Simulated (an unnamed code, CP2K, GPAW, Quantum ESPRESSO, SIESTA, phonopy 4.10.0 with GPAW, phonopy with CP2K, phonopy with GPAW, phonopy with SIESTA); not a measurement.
# MoS2 (P-3m1): frozen phonons in the unit cell

Wanted: relaxed cell and Γ modes of MoS2 (P-3m1), from more than one program.

Program: GPAW 26.7.0. Level of theory: DFT LDA, scalar-relativistic, plane waves, GPAW PAW setups (first level). Results are calculated unless marked as measured.

## (1) Starting point

The cell holds 3 atoms: 1 Mo and 2 S. Its edges and angles: a = 3.170 Å, b = 3.170 Å, c = 20.000 Å, α = 90.0°, β = 90.0°, γ = 120.0°. Vacuum lies along c.

## (2) A probe with smearing

A cheap run with smearing and empty bands tells whether the crystal has a gap, which sets the smearing width and the k meshes later on.

This step: DFT LDA, scalar-relativistic, plane waves, PAW; PAW set soft_1 (unnamed code).

input.yaml reads:

```yaml
crystal:
  lattice:
    - [3.17, 0.0, 0.0]
    - [-1.585, 2.7453, 0.0]
    - [0.0, 0.0, 20.0]
  atoms:
    - { symbol: Mo, position: [0.0, 0.0, 0.5] }
    - { symbol: S, position: [0.333333, 0.666667, 0.5713] }
    - { symbol: S, position: [0.666667, 0.333333, 0.4287] }
kpoints:
  mp_grid: { grid: [6, 6, 1] }
hamiltonian:
  xc: lda
  pseudopotentials: { kind: paw, paw: { folder: soft_1 }, xc_functional: pbe }
scf:
  occupations: { method: gaussian, width: 0.1 }
output:
  forces: true
  stress: true
  eigenvalues: true
```

Started as:

```bash
> dft run input.yaml --threads 2 --pin off --max-ram 5120MiB --backend cpu --events-out ev --progress --plain --runs-dir out
```

Numbers of over 12 decimals in the logs are rounded to 6 here.

Log:

```text
Warning: the atoms were moved onto the symmetric positions of the space group found under crystal.symmetry.tolerance 1.0e-5 (fractional; no operation is sought that the atoms, as they stand in a round, miss by more than twice it, and no atom is moved by as much as it), and the run uses the moved positions. Before a round's move an operation carried an atom to 3.17e-6 Å from where it should land, the largest such dist [...]
Engine: dft, aarch64-unknown-linux-gnu
Pseudopotentials: kind: paw
Pseudopotential: Mo, paw, valence charge 14, recommended cutoff 420 eV (normal), soft_1/Mo.paw
Pseudopotential: S, paw, valence charge 6, recommended cutoff 420 eV (normal), soft_1/S.paw
Functional definition: SPW92
  exchange = slater_x
  correlation = pw_c
Crystal: 3 atoms, lattice volume = 174.052 Å³
Basis set: ecut = 420 eV, 3391 PW (Γ)
Bands: 17, of which v1, the nominal top of the filled ones, is band 13 counted from 1 (12 counted from 0)
[...]
E_core_change = 0.779211  (= ΣΔE_core)
  E_smearing   = -0.000000  (= −TS)
  E_closure    = 0.000000  (closes the sum)
  Σ components = -6583.660046   (vs F -6583.660046, Δ=0.00e0)
--- Forces (eV/Å), atoms counted from 1 ---
  atom   1  Mo     0.00000000    -0.00000000     0.00000000
  atom   2  S      0.00000000     0.00000000     2.39559152
  atom   3  S     -0.00000000    -0.00000000    -2.39559152
  max |Σ_I F_I| component: 2.31e-18 eV/Å
--- Stress (GPa, compression-positive) ---
        2.658192       0.000000      -0.000000
        0.000000       2.658192      -0.000000
       -0.000000      -0.000000       6.287698
  P = ⅓ Tr σ = 3.8680 GPa (38.680 kbar)
--- Band table (eV; the first three rows and the last of 7) ---
  k-point 0: bands = [... 9 lower, -3.1540, -1.6478, -1.6478, -0.7683, -0.7683, -0.7233, 3.6068, 3.6068]
  k-point 1: bands = [... 9 lower, -3.6386, -2.5904, -2.3769, -1.2712, 0.2064, 0.2238, 2.4798, 3.3528]
  k-point 2: bands = [... 9 lower, -4.9623, -2.9086, -2.6364, -1.9518, 0.5166, 0.8936, 3.3755, 3.5765]
  k-point 6: bands = [... 9 lower, -4.3313, -4.3313, -4.0151, -0.0586, 0.4558, 0.4558, 3.2046, 3.2046]
[key lines of the parts left out:]
SCF converged after 9 iterations
Free energy (F): -6583.660046 eV
Fermi energy:    -0.408726 eV
```

The job ended after 1.1 s (2 threads of Arm Neoverse V1, shared host; peak memory 0.34 GiB).

Numbers from this step:

| Item | Value |
| --- | --- |
| gap on the k-mesh | 0 eV |
| area per atom | 2.901 Å² |

No gap opens on this mesh, so smearing is kept.

## (3) The level's own cell, Quantum ESPRESSO LDA

A level has its own equilibrium cell, which is sought here; levels that aren't relaxed below take the first one's cell. Plane waves with GBRV ultrasoft potentials: the basis doesn't move with the atoms and converges with the cutoff.

This step: DFT LDA, plane waves, GBRV ultrasoft pseudopotentials (Quantum ESPRESSO 7.5).

relax.py reads:

```python
import os
import numpy as np
from ase.io import read, write
from ase.calculators.espresso import Espresso, EspressoProfile
from ase.constraints import FixSymmetry
from ase.optimize import BFGS
from ase.filters import FrechetCellFilter

def calculator(label):
    return Espresso(profile=EspressoProfile(command='mpirun -n 2 pw.x -nk 2', pseudo_dir=os.path.abspath('pseudo')), directory=label,
                    pseudopotentials={'Mo': 'Mo.upf', 'S': 'S.upf'}, kpts=(15, 15, 1),
                    input_data=dict(ecutwfc=54.0, ecutrho=324.0, occupations='smearing', smearing='fd', degauss=0.00735, conv_thr=1e-10,
                                    mixing_beta=0.7, electron_maxstep=200, tprnfor=True, tstress=True))

atoms = read('POSCAR')
atoms.set_constraint(FixSymmetry(atoms, symprec=1e-3))
atoms.calc = calculator('relax')
opt = BFGS(FrechetCellFilter(atoms, mask=[1, 1, 0, 0, 0, 1]), trajectory='relax.traj')
if not opt.run(fmax=0.002, steps=80):
    raise RuntimeError('relaxation not converged')
print('cell', atoms.cell.cellpar().round(4), 'volume per atom', round(atoms.get_volume() / len(atoms), 4))
```

POSCAR reads:

```
Mo S 
 1.0000000000000000
     3.1699999999999999    0.0000000000000000    0.0000000000000000
    -1.5850000000000000    2.7452999999999999    0.0000000000000000
     0.0000000000000000    0.0000000000000000   20.0000000000000000
 Mo  S  
   1   2
Direct
  0.0000000000000000  0.0000000000000000  0.5000000000000000
  0.3333329999999999  0.6666669999999999  0.5713000000000000
  0.6666669999999999  0.3333330000000000  0.4287000000000000
```

Started as:

```bash
> python relax.py
```

Log:

```text

```

The run was cut off at its time limit.

The time allotted to this level ran out, so this level gives no phonons.

## (4) The level's own cell, GPAW LDA

A level has its own equilibrium cell, which is sought here; levels that aren't relaxed below take the first one's cell. Plane waves don't move with the atoms and converge with the cutoff; the PAW setups add fixed atomic parts.

This step: DFT LDA, scalar-relativistic, plane waves, GPAW PAW setups (GPAW 26.7.0).

relax.py reads:

```python
import os
import numpy as np
from ase.io import read, write
from gpaw import GPAW, PW, FermiDirac
from ase.constraints import FixSymmetry
from ase.optimize import BFGS
from ase.filters import FrechetCellFilter

def calculator(label):
    return GPAW(mode=PW(650), xc='LDA', kpts={'size': (15, 15, 1), 'gamma': True}, occupations=FermiDirac(0.1),
                convergence={'forces': 1e-4, 'density': 1e-7}, maxiter=200, txt=label + '.txt')

atoms = read('POSCAR')
atoms.set_constraint(FixSymmetry(atoms, symprec=1e-3))
atoms.calc = calculator('relax')
opt = BFGS(FrechetCellFilter(atoms, mask=[1, 1, 0, 0, 0, 1]), trajectory='relax.traj')
if not opt.run(fmax=0.002, steps=80):
    raise RuntimeError('relaxation not converged')
print('cell', atoms.cell.cellpar().round(4), 'volume per atom', round(atoms.get_volume() / len(atoms), 4))
```

POSCAR is that of step 3.

Started as:

```bash
> mpirun -n 2 gpaw python relax.py
```

Log:

```text
[clock times left out]
Step          Energy          fmax
BFGS:    0      -23.615266        2.252021
BFGS:    1      -23.753830        1.498420
BFGS:    2      -23.860772        0.403706
BFGS:    3      -23.871235        0.492468
BFGS:    4      -23.893547        0.549112
BFGS:    5      -23.914866        0.435649
BFGS:    6      -23.928519        0.239161
BFGS:    7      -23.932032        0.059217
BFGS:    8      -23.932276        0.000979
cell [  3.0876   3.0876  20.      90.      90.     120.    ] volume per atom 55.0391
cell [  3.0876   3.0876  20.      90.      90.     120.    ] volume per atom 55.0391
```

Hardware: 2 MPI ranks.

The steps of the relaxation:

```
step  energy less that of the first step (eV)  largest force (eV/Å)  volume (Å³)
   1                                   0.0000                2.2520       174.05
   2                                  -0.1386                1.4984       175.63
   3                                  -0.2455                0.3336       177.47
   4                                  -0.2560                0.1454       176.99
   5                                  -0.2783                0.1556       174.39
   6                                  -0.2996                0.3088       170.16
   7                                  -0.3133                0.2392       166.00
   8                                  -0.3168                0.0592       164.98
   9                                  -0.3170                0.0006       165.12
```

```
cell as run  before  after  change
      a (Å)   3.170  3.088  -2.6 %
      b (Å)   3.170  3.088  -2.6 %
```

The atoms that moved most (Å, along periodic axes as changes of fractional coordinates times the final cell, across vacuum about the mean position):

```
atom     dx     dy      dz  length
  S3  0.000  0.000  -0.174   0.174
  S2  0.000  0.000   0.174   0.174
```

Final coordinates:

```xyz
3
Lattice="3.0876 0.0000 0.0000 -1.5438 2.6739 0.0000 0.0000 0.0000 20.0000" Properties=species:S:1:pos:R:3
Mo    0.0000    0.0000   10.0000
S     0.0000    1.7826   11.5996
S     1.5438    0.8913    8.4004
```

Worked out from the results:

| Quantity | Value |
| --- | --- |
| area per atom | 2.752 Å² |

The cutoff is raised for this step, since the stress converges more slowly than the forces and a low one would shrink the cell.

## (5) Displaced cells, GPAW LDA (own cell)

At the zone centre all cells move alike, so single atoms of the unit cell are moved, by 0.03 Å along the few directions that symmetry leaves unlike. In this tall cell the chosen directions point almost along c, so the in-plane shifts are only some thousandths of an Å and the in-plane and shear modes carry more noise.

forces.py reads:

```python
import os
import numpy as np
from ase.io import read, write
from gpaw import GPAW, PW, FermiDirac
from glob import glob
from ase.parallel import parprint, world

def calculator(label):
    return GPAW(mode=PW(600), xc='LDA', kpts={'size': (15, 15, 1), 'gamma': True}, occupations=FermiDirac(0.1),
                convergence={'forces': 1e-4, 'density': 1e-7}, maxiter=200, txt=label + '.txt')

forces = []
for name in sorted(glob('POSCAR-*')):
    atoms = read(name, format='vasp')
    atoms.calc = calculator(name.replace('POSCAR', 'disp'))
    forces.append(atoms.get_forces())
    parprint(name, 'energy', round(atoms.get_potential_energy(), 6), 'eV  largest force', round(float(abs(forces[-1]).max()), 5), 'eV/A', flush=True)
if world.rank == 0:
    np.save('forces.npy', np.array(forces))
```

POSCAR reads:

```
Mo S 
 1.0000000000000000
     3.0875654160238590    0.0000000000000000    0.0000000000000000
    -1.5437827080119295    2.6739100861229312    0.0000000000000000
     0.0000000000000000    0.0000000000000000   20.0000000000000000
 Mo  S  
   1   2
Direct
  0.0000000000000000  0.0000000000000000  0.5000000000000000
  0.3333333333333333  0.6666666666666666  0.5799807000000000
  0.6666666666666666  0.3333333333333333  0.4200193000000000
```

displace.py reads:

```python
import phonopy
from phonopy.interface.calculator import read_crystal_structure, write_supercells_with_displacements

cell, info = read_crystal_structure('POSCAR', interface_mode='vasp')
ph = phonopy.Phonopy(cell, supercell_matrix=[1, 1, 1], primitive_matrix='P')
ph.generate_displacements(distance=0.03)
write_supercells_with_displacements('vasp', ph.supercell, ph.supercells_with_displacements)
ph.save('phonopy_disp.yaml')
print(len(ph.supercells_with_displacements), 'displaced supercells of', len(ph.supercell), 'atoms')
```

Started as:

```bash
> python displace.py
> mpirun -n 2 gpaw python forces.py
```

Log:

```text
POSCAR-001 energy -23.896651 eV  largest force 0.68566 eV/A
POSCAR-002 energy -23.901259 eV  largest force 0.40244 eV/A
POSCAR-003 energy -23.900044 eV  largest force 0.43193 eV/A
```

Numbers from this step:

* net force left over, by displaced cell: 0, 0, 1.00e-5 eV/Å

The largest force components lie between 0.40 and 0.69 eV/Å.

## (6) Force constants by phonopy, GPAW LDA (own cell)

Forces over shifts give the constants, symmetry fills in the rest, and the drift of the forces is removed so that the acoustic modes vanish at Γ.

phonons.py reads:

```python
import numpy as np
import phonopy

ph = phonopy.load('phonopy_disp.yaml', produce_fc=False, is_nac=False)
f = np.load('forces.npy')
ph.forces = f - f.mean(axis=1, keepdims=True)
ph.produce_force_constants()
ph.symmetrize_force_constants()
ph.run_qpoints([[0, 0, 0]])
print('THz', np.round(ph.qpoints.frequencies[0], 3))
ph.set_irreps([0, 0, 0], degeneracy_tolerance=0.05)
ph.show_irreps()
```

Started as:

```bash
> python phonons.py
```

Log:

```text
THz [-0.    -0.     0.     7.382  7.382  8.05   8.05  11.24  12.126]

-------------------------------
  Irreducible representations
-------------------------------
q-point: [0. 0. 0.]
Point group: -3m
Point group at q-point: -3m

Original rotation matrices:

     1         2         3         4         5         6
 --------  --------  --------  --------  --------  --------
  1  0  0  -1  0  0   0 -1  0   0  1  0  -1  1  0   1 -1  0
  0  1  0   0 -1  0   1 -1  0  -1  1  0  -1  0  0   1  0  0
  0  0  1   0  0 -1   0  0  1   0  0 -1   0  0  1   0  0 -1

     7         8         9        10        11        12
 --------  --------  --------  --------  --------  --------
  0  1  0   0 -1  0   1 -1  0  -1  1  0  -1  0  0   1  0  0
  1  0  0  -1  0  0   0 -1  0   0  1  0  -1  1  0   1 -1  0
  0  0 -1   0  0  1   0  0 -1   0  0  1   0  0 -1   0  0  1

Transformation matrix:

 1.000  0.000  0.000
 0.000  1.000  0.000
 0.000  0.000  1.000

Rotation matrices after transformation matrix:

     E         i        C3        S6        C3        S6
 --------  --------  --------  --------  --------  --------
  1  0  0  -1  0  0   0 -1  0   0  1  0  -1  1  0   1 -1  0
  0  1  0   0 -1  0   1 -1  0  -1  1  0  -1  0  0   1  0  0
  0  0  1   0  0 -1   0  0  1   0  0 -1   0  0  1   0  0 -1

    C2'       sgd       C2'       sgd       C2'       sgd
 --------  --------  --------  --------  --------  --------
  0  1  0   0 -1  0   1 -1  0  -1  1  0  -1  0  0   1  0  0
  1  0  0  -1  0  0   0 -1  0   0  1  0  -1  1  0   1 -1  0
  0  0 -1   0  0  1   0  0 -1   0  0  1   0  0 -1   0  0  1

Character table:

  1 (  -0.000): Not found. Try adjusting tolerance value in IRREPS.
    ( 3,   0.0) ( 3, 180.0) ( 0,   0.0) ( 0,   0.0) ( 0,   0.0) ( 0,   0.0)
    ( 1, 180.0) ( 1,   0.0) ( 1, 180.0) ( 1,   0.0) ( 1, 180.0) ( 1,   0.0)

  4 (   7.382): Eu
    ( 2,   0.0) ( 2, 180.0) ( 1, 180.0) ( 1,   0.0) ( 1, 180.0) ( 1,   0.0)
    ( 0,   0.0) ( 0,   0.0) ( 0,   0.0) ( 0,   0.0) ( 0,   0.0) ( 0,   0.0)

  6 (   8.050): Eg
    ( 2,   0.0) ( 2,   0.0) ( 1, 180.0) ( 1, 180.0) ( 1, 180.0) ( 1, 180.0)
    ( 0,   0.0) ( 0,   0.0) ( 0,   0.0) ( 0,   0.0) ( 0,   0.0) ( 0,   0.0)

  8 (  11.240): A1g
    ( 1,   0.0) ( 1,   0.0) ( 1,   0.0) ( 1,   0.0) ( 1,   0.0) ( 1,   0.0)
    ( 1,   0.0) ( 1,   0.0) ( 1,   0.0) ( 1,   0.0) ( 1,   0.0) ( 1,   0.0)

  9 (  12.126): A2u
    ( 1,   0.0) ( 1, 180.0) ( 1,   0.0) ( 1, 180.0) ( 1,   0.0) ( 1, 180.0)
    ( 1, 180.0) ( 1,   0.0) ( 1, 180.0) ( 1,   0.0) ( 1, 180.0) ( 1,   0.0)
```

Numbers from this step:

```yaml
highest_optical_zone_centre_mode_no_lo_to_term: 404.5 cm⁻¹
lowest_optical_zone_centre_mode: 246.2 cm⁻¹
```

No LO-TO term; unit eigenvectors of the mass-weighted matrix. Modes at Γ, with each element's share of the kinetic energy:

```
mode  frequency (cm⁻¹)  Mo %  S %
   1               0.0    60   40
   2               0.0    60   40
   3               0.0    60   40
   4             246.2    40   60
   5             246.2    40   60
   6             268.5     0  100
   7             268.5     0  100
   8             374.9     0  100
   9             404.5    40   60
```

Displacements in mode 4 (246.2 cm⁻¹), the largest set to 1:
```
Mo1  0.67  0.07  0.00
S2  -1.00 -0.11  0.00
S3  -1.00 -0.11  0.00
```

Displacements in mode 9 (404.5 cm⁻¹), the largest set to 1:
```
Mo1  0.00  0.00  0.67
S2   0.00  0.00 -1.00
S3   0.00  0.00 -1.00
```

The lowest optical mode at Γ lies at 246 cm⁻¹.

## (7) Atoms to rest in the given cell, SIESTA LDA SZP

The cell is kept, and the atoms are brought to rest at this level, so that the force constants belong to its own geometry. Strictly confined atomic orbitals (SZP) keep the basis small; forces then carry an error of the basis and a ripple from the real-space grid.

This step: DFT LDA, numerical atomic orbitals (SZP), PseudoDojo norm-conserving pseudopotentials converted to PSML (SIESTA 5.4.2).

relax.py reads:

```python
import os
import numpy as np
from ase.io import read, write
from ase.units import Rydberg
from ase.calculators.siesta import Siesta
from ase.calculators.siesta.parameters import Species
from ase.constraints import FixSymmetry
from ase.optimize import BFGS

def calculator(label):
    return Siesta(label='siesta', directory=label, command='mpirun -n 2 siesta < PREFIX.fdf > PREFIX.out', xc='PW92', basis_set='SZP',
                  energy_shift=0.002 * Rydberg, mesh_cutoff=800 * Rydberg, spin='non-polarized', pseudo_path=os.path.abspath('pseudo'), symlink_pseudos=True,
                  species=[Species(symbol=e, basis_set='SZP', pseudopotential=e + '.psml') for e in ['Mo', 'S']],
                  fdf_arguments={'kgrid.MonkhorstPack': ['15 0 0 0.0', '0 15 0 0.0', '0 0 1 0.0'], 'SCF.DM.Tolerance': 1e-6, 'MaxSCFIterations': 200, 'SCF.MustConverge': True,
                                 'ElectronicTemperature': '0.1 eV', 'SCF.Mixer.Weight': 0.2, 'SCF.Mixer.History': 8, 'Diag.ParallelOverK': True,
                                 'Grid.CellSampling': ['0.5 0.5 0.0', '0.5 0.0 0.5', '0.0 0.5 0.5']})

atoms = read('POSCAR')
atoms.set_constraint(FixSymmetry(atoms, symprec=1e-3))
atoms.calc = calculator('relax')
opt = BFGS(atoms, trajectory='relax.traj')
if not opt.run(fmax=0.002, steps=80):
    raise RuntimeError('relaxation not converged')
print('cell', atoms.cell.cellpar().round(4), 'volume per atom', round(atoms.get_volume() / len(atoms), 4))
```

POSCAR is that of step 5.

Started as:

```bash
> python relax.py
```

Log:

```text
[clock times left out]
Step          Energy          fmax
BFGS:    0    -2517.239524        0.779507
BFGS:    1    -2517.254622        0.576950
BFGS:    2    -2517.273439        0.021784
BFGS:    3    -2517.273467        0.000671
cell [  3.0876   3.0876  20.      90.      90.     120.    ] volume per atom 55.0391
```

The steps of the relaxation:

```
step  energy less that of the first step (eV)  largest force (eV/Å)
   1                                   0.0000                0.7795
   2                                  -0.0151                0.5769
   3                                  -0.0339                0.0218
   4                                  -0.0339                0.0007
```

The atoms that moved most (Å):

```
atom     dx     dy      dz  length
  S2  0.000  0.000   0.044   0.044
  S3  0.000  0.000  -0.044   0.044
```

The relaxed structure:

```xyz
3
Lattice="3.0876 0.0000 0.0000 -1.5438 2.6739 0.0000 0.0000 0.0000 20.0000" Properties=species:S:1:pos:R:3
Mo    0.0000    0.0000   10.0000
S     0.0000    1.7826   11.6437
S     1.5438    0.8913    8.3563
```

The free energy falls by 11.3 meV an atom, and the optimiser's largest gradient ends at 6.7e-4 eV/Å.

(Continued in part 2 of 2.)

[Host names and launcher messages were left out of these logs when they were recorded.]

[Logs are printed without paths, hosts, clocks, repeated set-up lines and the standing remarks that a program may print on its own settings, such as how far it seeks lower states.]

[Hosts, paths, dates, database ids (printed as entryN), source tags and the programs' standing remarks are cut or masked in the printed files.]
